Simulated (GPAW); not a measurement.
# BiAs (buckled honeycomb monolayer): sheet polarisability

Wanted: the sheet polarisability of BiAs (buckled honeycomb monolayer), with cost.

Method: LDA and many-body steps on it, plane waves, in GPAW 26.7.0.

**1. The structure**

The cell holds 2 atoms: 1 As and 1 Bi. Cell: a = 3.882 Å, b = 3.882 Å, c = 12.500 Å, α = 90.0°, β = 90.0°, γ = 120.0°. Vacuum lies along c.

As a file:

```xyz
2
Lattice="3.8825 0.0000 0.0000 -1.9412 3.3623 0.0000 0.0000 0.0000 12.5000" Properties=species:S:1:pos:R:3
As    0.0000    2.2415    5.4775
Bi    1.9412    1.1208    7.0225
```

The structure was relaxed with LDA. The runs that relaxed it are not among those shown. Spin-orbit coupling is left out unless a step names it.

**2. Empty states on the mesh, 15×15×1 mesh, 217 bands**

This step: GPAW 26.7.0; DFT, LDA, plane waves, PAW.

The sums over transitions need many empty states on a uniform mesh; this step solves for them.

The input, run.py:

```python
import json
import numpy as np
from gpaw.mpi import world
from gpaw import GPAW

calc = GPAW('gs.gpw').fixed_density(kpts={'size': (15, 15, 1), 'gamma': True},
    nbands=253,
    convergence={'bands': 217},
    txt='nscf.txt')
calc.write('full.gpw', mode='all')
res = {}
kpts = calc.get_ibz_k_points()
res['kpts'] = kpts
res['eigenvalues'] = [calc.get_eigenvalues(kpt=k) for k in range(len(kpts))]
res['n_electrons'] = calc.get_number_of_electrons()

if world.rank == 0:
    with open('result.json', 'w') as f:
        json.dump(res, f, default=lambda x: x.tolist())
```

Started as:

```
mpirun -n 8 gpaw python run.py
```

Numbers of over 12 decimals in the logs are rounded to 6 here.

The log of the run:

```text
Diagonalizing LCAO Hamiltonian
Converting LCAO to pw mode
convergence criteria:
- Maximum integral of absolute [eigenst]ate change: 4e-08 eV^2 / valence electron
maximum number of iterations: 100

SCF iterations
|iter     |     time |      energy | eigst |  dens |
|iter:   1|  |             | +4.49 |       |
|iter:   2|  |             | +3.30 |       |
|iter:   3|  |             | +2.19 |       |
[...]
|iter:  14|  |             | -6.76 |       |
|iter:  15|  |             | -7.18 |       |
|iter:  16|  |             | -7.48c|       |
SCF steps: 16
  __  _  _
 | _ |_)|_||  |
 |__||  | ||/\| - 26.7.0

Input parameters:
  mode=PW(ecut=450.000000),
  convergence={'bands': 217},
  gpts=array([20, 20, 63]),
  kpts=MonkhorstPack(size=(15, 15, 1), gamma=True),
  maxiter=100,
  nbands=253,
  occupations=Occupations(name='fermi-dirac', width=0.001, fixmagmom=False),
  parallel={},
  xc=XC(name='LDA')
# Writing to full.gpw (mode='all')
  [... matrices ...]

timing:  # [seconds]
  Total: 0.272  # ━━━━━━━━━━━━━━━━━━━━━━━━━━━━━━━━━━━━━━━━━━━━━━━━━━━━━━━━━━━
```

Elapsed: 2.2 min, on 8 MPI ranks of Arm Neoverse V1, shared host; peak memory 1.9 GiB.

Numbers from this step:

- gap: 1.159 eV
- k of the valence top: 0, 0, 0
- k of the conduction bottom: 0, 0, 0
- least direct gap: 1.159 eV
- k points computed: 27
- lowest point of the top converged band, above the valence top: 63.8203 eV

On this mesh the gap is 1.159 eV.

**3. RPA response**

The response function is computed on a frequency grid, with local fields up to the given cutoff.

This step: linear response, RPA, on LDA, plane waves, PAW.

The input, run.py:

```python
import json
import numpy as np
from gpaw.mpi import world
from gpaw.response.df import DielectricFunction

df = DielectricFunction('full.gpw',
    ecut=50,
    nbands=217,
    eta=0.2,
    frequencies={'type': 'nonlinear', 'domega0': 0.05, 'omega2': 10.0},
    intraband=False,
    truncation='2D',
    txt='df.txt')
res = {'optical': {}, 'eels': []}
for d in 'x':
    y0, y = df.get_polarizability(direction=d, xc='RPA', filename=None)
    res['optical'][d] = [y0.real, y0.imag, y.real, y.imag]
res['w'] = df.get_frequencies()
for q_c in [[0.0666666667, 0, 0], [0.2, 0, 0], [0.4666666667, 0, 0], [0.8, 0, 0], [1.2, 0, 0]]:
    res['eels'].append(df.get_eels_spectrum(q_c=q_c, xc='RPA', filename=None))

if world.rank == 0:
    with open('result.json', 'w') as f:
        json.dump(res, f, default=lambda x: x.tolist())
```

Started as:

```
mpirun -n 8 gpaw python run.py
```

The log of the run:

```text
Using integrator: PointIntegrator
NonLinearFrequencyDescriptor(from 0.000 to 91.452 eV, 383 points)
Nonperiodic BCs:  [False False  True]
Using integrator: PointIntegrator
NonLinearFrequencyDescriptor(from 0.000 to 91.452 eV, 383 points)
Nonperiodic BCs:  [False False  True]

Calculating chi0 body with:
    Ground state adapter containing:
    Number of spins: 1
    Number of kpoints: 225
    Number of irreducible kpoints: 27
    Number of completely occupied states: 10
    Number of partially occupied states: 10
    Occupied states memory: 3.84521484375 M / cpu

    Linear response parametrization:
    q_c: [0.0, 0.0, 0.0]
    Number of frequency points: 383
    Planewave cutoff: 50.0
    Number of bands: 217
    Number of planewaves: 135
    Broadening (eta): 0.2
    comm.size: 8
    kncomm.size: 8
    blockcomm.size: 1

    Memory estimate of potentially large arrays:
        chi0_wGG: 106.509018 M / cpu
Integrating chi0 body.

Symmetries of q_c:
    Direct symmetries (Uq -> q): 6
    Indirect symmetries (TUq -> q): 6
In total 12 allowed symmetries.

  [... matrices ...]
27 groups of equivalent kpoints. 88.0% reduction.

Integral kind: spectral function

Calculating chi0 optical extensions with:
    Ground state adapter containing:
    Number of spins: 1
    Number of kpoints: 225
    Number of irreducible kpoints: 27
    Number of completely occupied states: 10
    Number of partially occupied states: 10
    Occupied states memory: 3.84521484375 M / cpu

    Linear response parametrization:
    Number of frequency points: 383
    Planewave cutoff: 50.0
    Number of bands: 217
    Number of planewaves: 135
    Broadening (eta): 0.2
Integrating chi0 head and wings.

Symmetries of q_c:
    Direct symmetries (Uq -> q): 6
    Indirect symmetries (TUq -> q): 6
In total 12 allowed symmetries.

  [... matrices ...]
27 groups of equivalent kpoints. 88.0% reduction.

Integral kind: spectral function wings

Calculating chi0 body with:
    Ground state adapter containing:
    Number of spins: 1
    Number of kpoints: 225
    Number of irreducible kpoints: 27
    Number of completely occupied states: 10
    Number of partially occupied states: 10
    Occupied states memory: 3.84521484375 M / cpu

    Linear response parametrization:
    q_c: [0.0666666667, 0.0, 0.0]
    Number of frequency points: 383
    Planewave cutoff: 50.0
    Number of bands: 217
    Number of planewaves: 132
    Broadening (eta): 0.2
    comm.size: 8
    kncomm.size: 8
    blockcomm.size: 1

    Memory estimate of potentially large arrays:
        chi0_wGG: 101.827880859375 M / cpu
Integrating chi0 body.

Symmetries of q_c:
    Direct symmetries (Uq -> q): 2
    Indirect symmetries (TUq -> q): 0
In total 2 allowed symmetries.

  [... matrices ...]
120 groups of equivalent kpoints. 46.666667% reduction.

Integral kind: spectral function

[... 4 further calls ...]
```

Wall time 87 s (8 MPI ranks); peak memory 4.7 GiB; 12 min of CPU time.

Numbers from this step:

| Property | Result |
| --- | --- |
| static polarisability of the sheet (Å) | 6.171 |
| the same without local fields | 7.036 |

The static value is 6.17.

RPA, broadening 0.2 eV. The Im polarisability of the sheet by photon energy; read off at these points:

| photon energy (eV) | xx, no local fields (Å) | xx, local fields (Å) |
| --- | --- | --- |
| 0.0 | 0 | 0 |
| 1.0 | 1.94 | 1.80 |
| 2.0 | 5.88 | 4.81 |
| 2.4 | 10.4 | 8.84 |
| 3.0 | 8.32 | 6.99 |
| 4.0 | 5.40 | 4.61 |
| 5.0 | 3.65 | 3.59 |
| 6.0 | 1.29 | 1.65 |
| 7.0 | 0.933 | 0.944 |
| 8.0 | 0.859 | 0.814 |
| 9.0 | 0.562 | 0.479 |
| 10.0 | 0.614 | 0.519 |
| 11.0 | 0.400 | 0.348 |
| 12.0 | 0.333 | 0.288 |
| 13.0 | 0.236 | 0.223 |
| 14.0 | 0.204 | 0.183 |
| 15.0 | 0.178 | 0.166 |
| 16.0 | 0.134 | 0.155 |
| 17.0 | 0.0865 | 0.156 |
| 18.0 | 0.0545 | 0.0901 |
| 19.0 | 0.0459 | 0.0620 |
| 20.0 | 0.0410 | 0.0550 |
| 21.0 | 0.0383 | 0.0497 |
| 22.0 | 0.0364 | 0.0461 |
| 23.0 | 0.0350 | 0.0449 |
| 24.0 | 0.0680 | 0.0615 |
| 25.0 | 0.0638 | 0.0566 |
| 26.0 | 0.128 | 0.101 |
| 27.0 | 0.0413 | 0.0753 |
| 28.0 | 0.0324 | 0.0434 |
| 29.0 | 0.0291 | 0.0359 |
| 30.0 | 0.0318 | 0.0377 |
| 31.0 | 0.0355 | 0.0398 |
| 32.0 | 0.0342 | 0.0384 |
| 33.0 | 0.0325 | 0.0360 |
| 34.0 | 0.0296 | 0.0321 |
| 35.0 | 0.0321 | 0.0325 |
| 36.0 | 0.0306 | 0.0302 |
| 37.0 | 0.0317 | 0.0302 |
| 38.0 | 0.0312 | 0.0315 |
| 39.0 | 0.0258 | 0.0265 |

**4. RPA response, local-field cutoff (15×15×1 mesh, 217 bands, screening to 15 eV, broadening 0.2 eV)**

Changes to run.py since step 3:

```diff
@@ -6,3 +6,3 @@
 df = DielectricFunction('full.gpw',
-    ecut=50,
+    ecut=15,
     nbands=217,
@@ -18,3 +18,3 @@
 res['w'] = df.get_frequencies()
-for q_c in [[0.0666666667, 0, 0], [0.2, 0, 0], [0.4666666667, 0, 0], [0.8, 0, 0], [1.2, 0, 0]]:
+for q_c in [[0.4666666667, 0, 0]]:
     res['eels'].append(df.get_eels_spectrum(q_c=q_c, xc='RPA', filename=None))
```

Started as:

```
mpirun -n 8 gpaw python run.py
```

The log of the run:

```text
Using integrator: PointIntegrator
NonLinearFrequencyDescriptor(from 0.000 to 91.452 eV, 383 points)
Nonperiodic BCs:  [False False  True]
Using integrator: PointIntegrator
NonLinearFrequencyDescriptor(from 0.000 to 91.452 eV, 383 points)
Nonperiodic BCs:  [False False  True]

Calculating chi0 body with:
    Ground state adapter containing:
    Number of spins: 1
    Number of kpoints: 225
    Number of irreducible kpoints: 27
    Number of completely occupied states: 10
    Number of partially occupied states: 10
    Occupied states memory: 3.84521484375 M / cpu

    Linear response parametrization:
    q_c: [0.0, 0.0, 0.0]
    Number of frequency points: 383
    Planewave cutoff: 15.0
    Number of bands: 217
    Number of planewaves: 25
    Broadening (eta): 0.2
    comm.size: 8
    kncomm.size: 8
    blockcomm.size: 1

    Memory estimate of potentially large arrays:
        chi0_wGG: 3.652573 M / cpu
Integrating chi0 body.

Symmetries of q_c:
    Direct symmetries (Uq -> q): 6
    Indirect symmetries (TUq -> q): 6
In total 12 allowed symmetries.

  [... matrices ...]
27 groups of equivalent kpoints. 88.0% reduction.

Integral kind: spectral function

Calculating chi0 optical extensions with:
    Ground state adapter containing:
    Number of spins: 1
    Number of kpoints: 225
    Number of irreducible kpoints: 27
    Number of completely occupied states: 10
    Number of partially occupied states: 10
    Occupied states memory: 3.84521484375 M / cpu

    Linear response parametrization:
    Number of frequency points: 383
    Planewave cutoff: 15.0
    Number of bands: 217
    Number of planewaves: 25
    Broadening (eta): 0.2
Integrating chi0 head and wings.

Symmetries of q_c:
    Direct symmetries (Uq -> q): 6
    Indirect symmetries (TUq -> q): 6
In total 12 allowed symmetries.

  [... matrices ...]
27 groups of equivalent kpoints. 88.0% reduction.

Integral kind: spectral function wings

Calculating chi0 body with:
    Ground state adapter containing:
    Number of spins: 1
    Number of kpoints: 225
    Number of irreducible kpoints: 27
    Number of completely occupied states: 10
    Number of partially occupied states: 10
    Occupied states memory: 3.84521484375 M / cpu

    Linear response parametrization:
    q_c: [0.4666666667, 0.0, 0.0]
    Number of frequency points: 383
    Planewave cutoff: 15.0
    Number of bands: 217
    Number of planewaves: 24
    Broadening (eta): 0.2
    comm.size: 8
    kncomm.size: 8
    blockcomm.size: 1

    Memory estimate of potentially large arrays:
        chi0_wGG: 3.3662109375 M / cpu
Integrating chi0 body.

Symmetries of q_c:
    Direct symmetries (Uq -> q): 2
    Indirect symmetries (TUq -> q): 0
In total 2 allowed symmetries.

  [... matrices ...]
120 groups of equivalent kpoints. 46.666667% reduction.

Integral kind: spectral function
```

Wall time 24 s (8 MPI ranks); peak memory 2.9 GiB.

This step gave:

| Item | Value |
| --- | --- |
| static polarisability of the sheet (Å) | 6.535 |
| the same without local fields | 7.036 |

The static value is 6.54.

The Im polarisability of the sheet has structure finer than the step of the table below, so its rows give means over 2 eV, whole bins alone (the curve runs from 0 to 39.8 eV). Peaks (eV: height): xx, no local fields 2.4: 10.4; xx, local fields 2.4: 9.56.

RPA, broadening 0.2 eV. Im polarisability of the sheet against photon energy; means over each step:

| photon energy (eV) | xx, no local fields (Å) | xx, local fields (Å) |
| --- | --- | --- |
| 2 | 6.29 | 5.79 |
| 4 | 5.98 | 5.29 |
| 6 | 1.66 | 1.74 |
| 8 | 0.865 | 0.856 |
| 10 | 0.550 | 0.527 |
| 12 | 0.321 | 0.313 |
| 14 | 0.197 | 0.203 |
| 16 | 0.132 | 0.160 |
| 18 | 0.0581 | 0.0832 |
| 20 | 0.0433 | 0.0570 |
| 22 | 0.0365 | 0.0452 |
| 24 | 0.0589 | 0.0599 |
| 26 | 0.104 | 0.101 |
| 28 | 0.0315 | 0.0390 |
| 30 | 0.0335 | 0.0361 |
| 32 | 0.0351 | 0.0368 |
| 34 | 0.0315 | 0.0322 |
| 36 | 0.0310 | 0.0305 |
| 38 | 0.0300 | 0.0305 |

**5. RPA response, fewer bands (15×15×1 mesh, 15 bands, screening to 50 eV, broadening 0.2 eV)**

Changes to run.py since step 4:

```diff
@@ -6,4 +6,4 @@
 df = DielectricFunction('full.gpw',
-    ecut=15,
-    nbands=217,
+    ecut=50,
+    nbands=15,
     eta=0.2,
@@ -18,3 +18,3 @@
 res['w'] = df.get_frequencies()
-for q_c in [[0.4666666667, 0, 0]]:
+for q_c in []:
     res['eels'].append(df.get_eels_spectrum(q_c=q_c, xc='RPA', filename=None))
```

Started as:

```
mpirun -n 8 gpaw python run.py
```

The log of the run:

```text
Using integrator: PointIntegrator
NonLinearFrequencyDescriptor(from 0.000 to 30.369 eV, 270 points)
Nonperiodic BCs:  [False False  True]
Using integrator: PointIntegrator
NonLinearFrequencyDescriptor(from 0.000 to 30.369 eV, 270 points)
Nonperiodic BCs:  [False False  True]

Calculating chi0 body with:
    Ground state adapter containing:
    Number of spins: 1
    Number of kpoints: 225
    Number of irreducible kpoints: 27
    Number of completely occupied states: 10
    Number of partially occupied states: 10
    Occupied states memory: 3.84521484375 M / cpu

    Linear response parametrization:
    q_c: [0.0, 0.0, 0.0]
    Number of frequency points: 270
    Planewave cutoff: 50.0
    Number of bands: 15
    Number of planewaves: 135
    Broadening (eta): 0.2
    comm.size: 8
    kncomm.size: 8
    blockcomm.size: 1

    Memory estimate of potentially large arrays:
        chi0_wGG: 75.084686 M / cpu
Integrating chi0 body.

Symmetries of q_c:
    Direct symmetries (Uq -> q): 6
    Indirect symmetries (TUq -> q): 6
In total 12 allowed symmetries.

  [... matrices ...]
27 groups of equivalent kpoints. 88.0% reduction.

Integral kind: spectral function

Calculating chi0 optical extensions with:
    Ground state adapter containing:
    Number of spins: 1
    Number of kpoints: 225
    Number of irreducible kpoints: 27
    Number of completely occupied states: 10
    Number of partially occupied states: 10
    Occupied states memory: 3.84521484375 M / cpu

    Linear response parametrization:
    Number of frequency points: 270
    Planewave cutoff: 50.0
    Number of bands: 15
    Number of planewaves: 135
    Broadening (eta): 0.2
Integrating chi0 head and wings.

Symmetries of q_c:
    Direct symmetries (Uq -> q): 6
    Indirect symmetries (TUq -> q): 6
In total 12 allowed symmetries.

  [... matrices ...]
27 groups of equivalent kpoints. 88.0% reduction.

Integral kind: spectral function wings
```

Wall time 5.2 s (8 MPI ranks); peak memory 3.8 GiB; 40 s of CPU time.

This step gave:

* static polarisability of the sheet (Å): 6.011
* the same without local fields: 6.861

(Continued in part 2 of 2.)

[Paths, hosts, dates, memory and timing lines, banners, echoed tables and standing remarks are left out of the program output.]

[Logs are printed without paths, hosts, clocks, repeated set-up lines and the standing remarks that a program may print on its own settings, such as how far it seeks lower states.]

[Runs of the session that timed out or met a known fault of the program may be left out.]

[Hosts, paths, dates, database ids (printed as entryN), source tags and the programs' standing remarks are cut or masked in the printed files.]
